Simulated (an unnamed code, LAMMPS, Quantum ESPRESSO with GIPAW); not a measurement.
# From local structure to NMR parameters in B18O27

The model is a borate glass of 45 atoms, B18O27, relaxed by DFT.

```
B O
1.0
     8.38978    0.46575    0.13323
     0.46575    8.00933    0.21933
     0.13323    0.21933    7.78927
B O
18 27
Direct
  0.49993 0.42929 0.02109
  0.22596 0.48303 0.57212
  0.00688 0.03174 0.54452
  0.23442 0.70401 0.31452
  0.45242 0.75041 0.61591
  0.73424 0.13455 0.67117
  0.47145 0.31511 0.71312
  0.57282 0.72267 0.06458
  0.53549 0.17520 0.19380
  0.96931 0.46459 0.76135
  0.04605 0.09445 0.22641
  0.17114 0.82173 0.76862
  0.65997 0.00323 0.96717
  0.95726 0.37941 0.07733
  0.41533 0.93118 0.35618
  0.72367 0.55189 0.58800
  0.76027 0.57234 0.26183
  0.08718 0.82355 0.08050
  0.64882 0.70557 0.22029
  0.50854 0.34846 0.18110
  0.04670 0.99302 0.09041
  0.07209 0.51648 0.63386
  0.80813 0.49900 0.73392
  0.74520 0.04074 0.82090
  0.33529 0.82523 0.26633
  0.85970 0.12452 0.55313
  0.07523 0.94468 0.68358
  0.09863 0.70953 0.22244
  0.27857 0.58173 0.43649
  0.59974 0.23808 0.62210
  0.32814 0.35315 0.63606
  0.79327 0.52510 0.42905
  0.08413 0.02508 0.38801
  0.31723 0.74430 0.71783
  0.66735 0.09896 0.10598
  0.57297 0.86868 0.96446
  0.50060 0.59856 0.99761
  0.11800 0.75733 0.92538
  0.43029 0.08811 0.28406
  0.47309 0.89339 0.51584
  0.48380 0.33366 0.88499
  0.56836 0.61751 0.62105
  0.83890 0.50200 0.12130
  0.02071 0.38194 0.91226
  0.01366 0.26309 0.20235
```

Atoms are numbered through the whole cell, in this order.

```tsv
atom	surroundings	further	mean bond (Å)	bridge angle (°)
B1	B[3]	next 3 B	1.366	136
B2	B[3]	next 3 B	1.366	143
B3	B[3]	next 3 B	1.366	142
B4	B[3]	next 3 B	1.370	132
B5	B[3]	next 3 B	1.368	141
B6	B[3]	next 3 B	1.368	137
B7	B[3]	next 3 B	1.367	142
B8	B[3]	next 3 B	1.372	131
B9	B[3]	next 3 B	1.370	128
B10	B[3]	next 3 B	1.373	135
B11	B[3]	next 3 B	1.369	134
B12	B[3]	next 3 B	1.368	146
B13	B[3]	next 3 B	1.368	133
B14	B[3]	next 3 B	1.370	138
B15	B[3]	next 3 B	1.367	134
B16	B[3]	next 3 B	1.374	140
B17	B[3]	next 3 B	1.370	134
B18	B[3]	next 3 B	1.372	127
O19	bridging B-O-B	-	1.377	122
O20	bridging B-O-B	-	1.377	119
O21	bridging B-O-B	-	1.371	131
O22	bridging B-O-B	-	1.369	141
O23	bridging B-O-B	-	1.377	132
O24	bridging B-O-B	-	1.358	142
O25	bridging B-O-B	-	1.383	134
O26	bridging B-O-B	-	1.372	135
O27	bridging B-O-B	-	1.361	157
O28	bridging B-O-B	-	1.379	116
O29	bridging B-O-B	-	1.366	145
O30	bridging B-O-B	-	1.376	133
O31	bridging B-O-B	-	1.358	143
O32	bridging B-O-B	-	1.367	137
O33	bridging B-O-B	-	1.372	133
O34	bridging B-O-B	-	1.368	148
O35	bridging B-O-B	-	1.376	125
O36	bridging B-O-B	-	1.372	133
O37	bridging B-O-B	-	1.361	138
O38	bridging B-O-B	-	1.366	133
O39	bridging B-O-B	-	1.356	141
O40	bridging B-O-B	-	1.366	126
O41	bridging B-O-B	-	1.364	152
O42	bridging B-O-B	-	1.366	150
O43	bridging B-O-B	-	1.371	142
O44	bridging B-O-B	-	1.375	133
O45	bridging B-O-B	-	1.361	139
```

Estimate the calculated NMR parameters of the sites listed (PBEsol; shieldings by GIPAW, field gradients by a separate PAW run).

σ_iso holds no macroscopic shape term. C_Q is for 11B and 17O.

```tsv
atom	σ_iso (ppm)	span (ppm)	C_Q (MHz)	η_Q
B1	76.1	11.6	2.22	0.14
B2	78.8	11.5	2.33	0.02
B3	77.8	12.4	2.28	0.14
B4	75.5	20.5	2.31	0.12
B5	76.7	9.7	2.48	0.04
B6	76.3	5.6	2.24	0.20
B7	77.8	8.8	2.44	0.14
B8	74.3	4.9	2.48	0.09
B9	73.2	15.0	2.59	0.18
B10	74.1	5.5	2.46	0.07
B11	74.5	9.0	2.47	0.06
B12	78.6	11.2	2.49	0.15
B13	73.8	9.7	2.71	0.03
B14	75.5	7.6	2.45	0.05
B15	76.4	10.6	2.34	0.06
B16	75.5	10.4	2.43	0.15
B17	74.7	10.1	2.37	0.01
B18	71.7	7.1	2.65	0.07
O19	135.5	-	-5.68	0.22
O20	142.0	-	-5.60	0.31
O21	145.9	-	-5.86	0.73
O22	151.3	-	-6.51	0.76
O23	135.5	-	-5.96	0.66
O24	138.7	-	-6.48	0.19
O25	138.0	-	-6.43	0.82
O26	159.4	-	-6.14	0.75
O27	167.9	-	-7.35	0.94
O28	138.8	-	-5.51	0.50
O29	142.1	-	-6.72	0.43
O30	145.5	-	-6.08	0.44
O31	163.4	-	-7.04	0.87
O32	153.7	-	-6.54	0.66
O33	138.2	-	-6.19	0.45
O34	129.2	-	-6.89	0.77
O35	150.8	-	6.89	0.79
O36	140.3	-	-6.04	0.70
O37	156.2	-	-6.58	0.80
O38	138.0	-	-6.08	0.97
O39	141.3	-	-6.25	0.23
O40	141.0	-	-5.73	0.36
O41	143.8	-	-6.80	0.26
O42	146.3	-	-6.98	0.66
O43	147.7	-	-6.51	0.72
O44	148.7	-	-6.35	0.43
O45	151.4	-	-6.42	0.72
```

Over the 18 sites of class B[3], σ_iso rises with the mean bridging angle, by 0.33 ppm for each degree (correlation +0.90). A cell this small, quenched at 20 K/ps, samples local units but gives no reliable shares of them. Strain and the lack of motion tend to raise the couplings of tetrahedral and modifier sites above measured ones. In tests on four oxide crystals this set-up gave field gradients 4 to 9 % above those of a second PAW code at oxygen, and 6 % below at Al in corundum. The response used a single k-point, (¼, ¼, ¼). In tests on three oxide cells of about 25 atoms that left errors of 1 to 3.5 ppm on Si and Al, under 1 ppm on B, Li and H and 5 to 12 ppm on O (r.m.s., against a shifted 2×2×2 mesh); other nuclei were not tested. Spans missed by up to 10 ppm on Si and Al and by tens of ppm on O, so none are given for anions.

Wall times in the study that this comes from, which may hold more runs than are used here (PBEsol, B2O3, 45 atoms), on shared hosts:

| program | run | k-mesh | cutoff | hardware | wall time |
| --- | --- | --- | --- | --- | --- |
| unnamed code | SCF and fields at the nuclei | 2×2×2 | 420 eV | 4 threads of Arm Neoverse V1 | 20 s |

Each time is that of one step. Some steps read the files of earlier runs, which need not all be listed here.

[Logs are printed without paths, hosts, clocks, repeated set-up lines and the standing remarks that a program may print on its own settings, such as how far it seeks lower states.]

[Hosts, paths, dates, database ids (printed as entryN), source tags and the programs' standing remarks are cut or masked in the printed files.]

[Where a shifted k mesh is named, it is that of the shielding runs; field gradients and relaxations by the unnamed code can have run on the unshifted mesh.]

[This study's Quantum ESPRESSO runs used a patched development version (8.0dev).]
